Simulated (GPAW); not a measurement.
Planning a run of GPAW 26.7.0 on ScAs (honeycomb monolayer). The input:

```python
import json
import numpy as np
from gpaw.mpi import world
from gpaw import GPAW

calc = GPAW('gs.gpw').fixed_density(kpts={'size': (9, 9, 1), 'gamma': True},
    nbands=74,
    convergence={'bands': 64},
    txt='nscf.txt')
calc.write('full.gpw', mode='all')
res = {}
kpts = calc.get_ibz_k_points()
res['kpts'] = kpts
res['eigenvalues'] = [calc.get_eigenvalues(kpt=k) for k in range(len(kpts))]
res['n_electrons'] = calc.get_number_of_electrons()

if world.rank == 0:
    with open('result.json', 'w') as f:
        json.dump(res, f, default=lambda x: x.tolist())
```

```sh
mpirun -n 4 gpaw python run.py
```

The stored states that it reads are on a 9×9×1 mesh. The cell holds 2 atoms: 1 Sc and 1 As. Its edges and angles: a = 4.343 Å, b = 4.343 Å, c = 11.400 Å, α = 90.0°, β = 90.0°, γ = 120.0°. Vacuum lies along c.

Question: How long will it take on 4 MPI ranks of Arm Neoverse V2, shared host, and how much memory?

It took 25 s; on shared hardware allow 12 s to 50 s. Peak host memory was 0.89 GiB.

[Paths, hosts, dates, memory and timing lines, banners, echoed tables and standing remarks are left out of the program output.]

[Logs are printed without paths, hosts, clocks, repeated set-up lines and the standing remarks that a program may print on its own settings, such as how far it seeks lower states.]

[Runs of the session that timed out or met a known fault of the program may be left out.]

[Hosts, paths, dates, database ids (printed as entryN), source tags and the programs' standing remarks are cut or masked in the printed files.]
